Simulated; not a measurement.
**What other settings do to the phonons of Ta2NF2 monolayer**

Which inputs matter for the phonons of Ta2NF2 monolayer, and which break the run?

Calculated with an electronic-structure code; DFT PBEsol, scalar-relativistic, plane waves, PAW.

This is a report of a sequence of runs, with most program output left out.

## 1. Set-up

The cell holds 5 atoms: 1 N, 2 Ta and 2 F. Its edges and angles: a = 3.255 Å, b = 3.255 Å, c = 33.200 Å, α = 90.0°, β = 90.0°, γ = 120.0°. Vacuum lies along c.

As a file:

```cif
data_structure
_symmetry_space_group_name_H-M 'P 1'
_symmetry_Int_Tables_number 1
_cell_length_a 3.2550
_cell_length_b 3.2550
_cell_length_c 33.2000
_cell_angle_alpha 90.000
_cell_angle_beta 90.000
_cell_angle_gamma 120.000
_cell_volume 304.63
loop_
_atom_site_label
_atom_site_type_symbol
_atom_site_fract_x
_atom_site_fract_y
_atom_site_fract_z
_atom_site_occupancy
N1 N 0.00000 0.00000 0.30120 1
Ta2 Ta 0.33333 0.66667 0.33108 1
Ta3 Ta 0.66667 0.33333 0.27133 1
F4 F 0.66667 0.33333 0.37073 1
F5 F 0.33333 0.66667 0.23168 1
```

## 2. Linear response at the zone centre

The cell comes from relaxations at this level that are not shown. The zone centre comes first: it holds the modes that light can see, as far as symmetry allows. No field response is asked, since the mesh shows no gap.

The input, input.yaml:

```yaml
crystal:
  lattice:
    - [3.2550074214, 0.0, 0.0]
    - [-1.6275037107, 2.8189191164, 0.0]
    - [0.0, 0.0, 33.2]
  atoms:
    - { symbol: "N", position: [0.0, 0.0, 0.3012048193] }
    - { symbol: Ta, position: [0.3333333333, 0.6666666667, 0.3310790105] }
    - { symbol: Ta, position: [0.6666666667, 0.3333333333, 0.2713306281] }
    - { symbol: F, position: [0.6666666667, 0.3333333333, 0.3707335699] }
    - { symbol: F, position: [0.3333333333, 0.6666666667, 0.2316760686] }
  periodic: [true, true, false]
kpoints:
  mp_grid: { grid: [12, 12, 1] }
hamiltonian:
  xc: pbesol
scf:
  occupations: { method: methfessel_paxton, width: 0.15 }
output:
  eigenvalues: true
phonons:
  method: dfpt
```

Launch:

```bash
$ dft run input.yaml --threads 8 --pin off --max-ram 14336MiB --backend cpu --events-out ev --progress --plain --runs-dir out
```

Elapsed: 58 s, on 8 threads of Arm Neoverse V2, shared host; peak memory 1.7 GiB.

This step gave:

| Item | Value |
| --- | --- |
| gap on the k-mesh | 0 eV |
| sum-rule residual before enforcement | 3.17e-5 eV/Å² |
| point group | -3m |
| area per atom | 1.835 Å² |
| highest optical mode at the zone centre (no LO-TO term) | 648.4 cm⁻¹ |
| lowest optical zone-centre mode | 122.4 cm⁻¹ |

Patterns of degenerate modes are one choice out of their space. The modes at Γ (shares of kinetic energy by element, %):

| mode | frequency (cm⁻¹) | symmetry | N % | Ta % | F % |
| --- | --- | --- | --- | --- | --- |
| 1 | 0.0 | acoustic | 3 | 87 | 9 |
| 2 | 0.0 | acoustic | 3 | 87 | 9 |
| 3 | 0.0 | acoustic | 3 | 87 | 9 |
| 4 | 122.4 | Eg | 0 | 76 | 24 |
| 5 | 122.4 | Eg | 0 | 76 | 24 |
| 6 | 192.9 | Eu | 0 | 9 | 91 |
| 7 | 192.9 | Eu | 0 | 9 | 91 |
| 8 | 212.2 | Eg | 0 | 24 | 76 |
| 9 | 212.2 | Eg | 0 | 24 | 76 |
| 10 | 235.1 | A1g | 0 | 80 | 20 |
| 11 | 350.8 | A2u | 11 | 12 | 77 |
| 12 | 373.7 | A1g | 0 | 20 | 80 |
| 13 | 437.3 | A2u | 86 | 0 | 14 |
| 14 | 648.4 | Eu | 97 | 3 | 0 |
| 15 | 648.4 | Eu | 97 | 3 | 0 |

Displacements in mode 5 (122.4 cm⁻¹), the largest set to 1:
```
N1   0.00  0.00  0.00
Ta2  0.58 -0.11  0.00
Ta3 -0.58  0.11  0.00
F4   1.00 -0.18  0.00
F5  -1.00  0.18  0.00
```

Displacements in mode 14 (648.4 cm⁻¹), the largest set to 1:
```
N1   1.00  0.00  0.00
Ta2 -0.04  0.00  0.00
Ta3 -0.04  0.00  0.00
F4  -0.02  0.00  0.00
F5  -0.02  0.00  0.00
```

Before it was imposed, the acoustic sum rule was missed by 3.2e-5 eV/Å². Small misses are needed for a sound result but don't prove that mesh and cutoff are converged. The lowest optical mode is real, 122 cm⁻¹.

## 3. Phonons on a q mesh

Stability and thermal properties need the whole zone. Linear response on a 6×6×1 q mesh gives force constants as far as a supercell of that size would.

input.yaml: that of step 2 with these lines changed.

```diff
@@ -22 +22,10 @@
   method: dfpt
+  qmesh: [6, 6, 1]
+  temperatures: { t_max: 1000, t_step: 50 }
+  qpath:
+    path:
+      - [0.0, 0.0, 0.0]
+      - [0.5, 0.0, 0.0]
+      - [0.33333333, 0.33333333, 0.0]
+      - [0.0, 0.0, 0.0]
+    npoints: 10
```

It took 13 min on 8 threads; peak memory 3 GiB.

This step gave:

```yaml
sum_rule_residual_before_enforcement: 4.89e-5 eV/Å²
lowest_frequency_on_the_path: -148.5 cm⁻¹
highest_frequency_on_the_path_or_at_a_solved_wavevector: 655.4 cm⁻¹
lowest_mode_on_the_q_mesh_acoustic_modes_at_gamma_apart: -148.5 cm⁻¹
```

Frequencies (cm⁻¹) solved at each irreducible wavevector; negative means imaginary. Frequencies by wavevector, by row:

| q in reciprocal lattice units | star | mode 1 | mode 2 | mode 3 | mode 4 | mode 13 | mode 14 | mode 15 |
| --- | --- | --- | --- | --- | --- | --- | --- | --- |
| 0 0 0 | 1 | 0 | 0 | 0 | 122.4 | 437.3 | 648.4 | 648.4 |
| 0 0.1667 0 | 6 | -65.5 | -24.1 | 36.4 | 101.1 | 415.6 | 637.8 | 646 |
| 0 0.3333 0 | 6 | -93.9 | 18.6 | 101.5 | 114.8 | 419.4 | 648.8 | 655.4 |
| 0 -0.5 0 | 3 | -148.5 | 7.3 | 111.2 | 131.7 | 435.5 | 631.5 | 646.8 |
| 0.1667 0.1667 0 | 6 | -77.6 | -55.9 | 93 | 96.1 | 408.7 | 648.2 | 650.8 |
| 0.1667 0.3333 0 | 12 | -126.3 | -80.5 | 82.8 | 126.7 | 421.4 | 641.7 | 651.3 |
| 0.3333 0.3333 0 | 2 | -132.4 | -65.5 | -65.5 | 147.9 | 419.6 | 650.7 | 650.7 |

Symmetry leaves 7 wavevectors to solve. The lowest mode among them, the acoustic zeros apart, lies at q = (0, -0.5, 0) and is imaginary, 148.5i cm⁻¹, so the energy falls along it.

## 4. Test: looser force threshold

The change under test: looser force threshold. Small displacements give small forces, which a loose threshold can swamp. Against the base run the input also has finite displacements, to which this key belongs, in place of linear response, in the unit cell and a cap on SCF iterations.

input.yaml, the sections that differ from step 3:

```yaml
scf:
  occupations: { method: methfessel_paxton, width: 0.15 }
  max_iter: 60
phonons:
  method: fd
  supercell: [1, 1, 1]
  dr2_threshold: 0.0001
  amplitude: 0.002
# crystal, kpoints, hamiltonian, output: as in step 3
```

Wall time 16 s (8 threads); peak memory 0.91 GiB.

The run finished. A setting was moved off its sound value on purpose, so it serves as a test and not as the result.

The fault put into the input: a force threshold too loose for the displacement.

## 5. Test: Fermi-Dirac smearing 0.25 eV

The change under test: Fermi-Dirac smearing 0.25 eV. Smearing changes how the states near the Fermi level or the gap screen a displacement. Against the base run the input also has a 2×2×1 q mesh.

input.yaml, the sections that differ from step 4:

```yaml
scf:
  occupations: { method: fermi_dirac, width: 0.25 }
phonons:
  method: dfpt
  qmesh: [2, 2, 1]
  temperatures: { t_max: 1000, t_step: 50 }
  qpath:
    path:
      - [0.0, 0.0, 0.0]
      - [0.5, 0.0, 0.0]
      - [0.33333333, 0.33333333, 0.0]
      - [0.0, 0.0, 0.0]
    npoints: 10
# crystal, kpoints, hamiltonian, output: as in step 4
```

Run time: 2.5 min. Hardware: 8 threads; peak memory 1.8 GiB; 18 min of CPU time.

This step gave:

| Property | Result |
| --- | --- |
| sum-rule residual before enforcement | 0.001553 eV/Å² |
| lowest frequency on the path | -138.9 cm⁻¹ |
| highest frequency on the path or at a solved wavevector | 642.9 cm⁻¹ |
| highest optical mode at the zone centre (no LO-TO term) | 642.9 cm⁻¹ |
| lowest optical zone-centre mode | 115.4 cm⁻¹ |
| lowest mode on the q mesh (acoustic modes at Γ apart) | -138.9 cm⁻¹ |

Frequencies (cm⁻¹) solved at each irreducible wavevector; negative means imaginary. Frequencies by wavevector, by row:

| q in reciprocal lattice units | star | mode 1 | mode 2 | mode 3 | mode 4 | mode 13 | mode 14 | mode 15 |
| --- | --- | --- | --- | --- | --- | --- | --- | --- |
| 0 0 0 | 1 | 0 | 0 | 0 | 115.4 | 390.4 | 642.9 | 642.9 |
| 0 -0.5 0 | 3 | -138.9 | -1.9 | 114.8 | 129 | 404.9 | 635.6 | 642.5 |

Patterns of degenerate modes are one choice out of their space. Modes at Γ, with each element's share of the kinetic energy:

| mode | frequency (cm⁻¹) | symmetry | N % | Ta % | F % |
| --- | --- | --- | --- | --- | --- |
| 1 | 0.0 | acoustic | 3 | 87 | 9 |
| 2 | 0.0 | acoustic | 3 | 87 | 9 |
| 3 | 0.0 | acoustic | 3 | 87 | 9 |
| 4 | 115.4 | Eg | 0 | 73 | 27 |
| 5 | 115.4 | Eg | 0 | 73 | 27 |
| 6 | 191.8 | Eu | 0 | 9 | 91 |
| 7 | 191.8 | Eu | 0 | 9 | 91 |
| 8 | 211.9 | Eg | 0 | 27 | 73 |
| 9 | 211.9 | Eg | 0 | 27 | 73 |
| 10 | 215.2 | A1g | 0 | 84 | 16 |
| 11 | 354.7 | A2u | 17 | 12 | 70 |
| 12 | 359.6 | A1g | 0 | 16 | 84 |
| 13 | 390.4 | A2u | 80 | 0 | 20 |
| 14 | 642.9 | Eu | 96 | 3 | 0 |
| 15 | 642.9 | Eu | 96 | 3 | 0 |

With Fermi-Dirac smearing 0.25 eV the modes at Γ move by up to 46.9 cm⁻¹.

## 6. Test: a typed displacement of 0.002 Å

The change under test: a typed displacement of 0.002 Å. A short step drowns in force noise and a long one picks up anharmonic terms. Against the base run the input also has finite displacements, to which this key belongs, in place of linear response, in the unit cell.

input.yaml, the sections that differ from step 5:

```yaml
scf:
  occupations: { method: methfessel_paxton, width: 0.15 }
phonons:
  method: fd
  supercell: [1, 1, 1]
  amplitude: 0.002
# crystal, kpoints, hamiltonian, output: as in step 5
```

The job ended after 22 s (8 threads; peak memory 0.92 GiB).

This step gave:

- sum-rule residual before enforcement: 6.38e-4 eV/Å²
- highest optical mode at the zone centre (no LO-TO term): 648.4 cm⁻¹
- lowest optical zone-centre mode: 122.4 cm⁻¹

Patterns of degenerate modes are one choice out of their space. Modes at Γ, with each element's share of the kinetic energy:

(Unchanged from step 2.)

With finite displacements and a typed displacement of 0.002 Å in place of linear response, the modes at Γ move by less than 0.1 cm⁻¹.

## 7. What came out

| Item | Value |
| --- | --- |
| highest optical mode at the zone centre (no LO-TO term), base | 648 cm⁻¹ |
| lowest optical zone-centre mode, base | 122 cm⁻¹ |
| highest optical mode at the zone centre (no LO-TO term), Fermi-Dirac smearing 0.25 eV | 643 cm⁻¹ |
| lowest optical zone-centre mode, Fermi-Dirac smearing 0.25 eV | 115 cm⁻¹ |
| highest optical mode at the zone centre (no LO-TO term), a typed displacement of 0.002 Å | 648 cm⁻¹ |
| lowest optical zone-centre mode, a typed displacement of 0.002 Å | 122 cm⁻¹ |

Of the tests that ran, the largest move (46.9 cm⁻¹) comes with Fermi-Dirac smearing 0.25 eV. With finite displacements and looser force threshold in place of linear response, the modes at Γ move by up to 30.7 cm⁻¹, and the result is not to be trusted. With Fermi-Dirac smearing 0.25 eV the modes at Γ move by up to 46.9 cm⁻¹. With finite displacements and a typed displacement of 0.002 Å in place of linear response, the modes at Γ move by less than 0.1 cm⁻¹. The base run itself has imaginary modes: it ran to its end, but the structure is not a minimum. With no gap, or one that is small against the smearing, the frequencies hang on the k mesh and the smearing, most of all near Kohn anomalies. The phonon runs are without spin polarisation, although the cell has an odd electron count. In a sheet or slab the interpolated bending branch near Γ is rough, since the rotational sum rule isn't imposed. Spin-orbit coupling is left out, which can matter for the heavy elements here. A phonon run warned that its eigensolver left some bands unconverged in a pass. The starting cell was built on a prototype and not taken from a measurement. These are harmonic frequencies at zero temperature: anharmonic shifts, linewidths and thermal expansion are left out.

[Logs are printed without paths, hosts, clocks, repeated set-up lines and the standing remarks that a program may print on its own settings, such as how far it seeks lower states.]

[Hosts, paths, dates, database ids (printed as entryN), source tags and the programs' standing remarks are cut or masked in the printed files.]
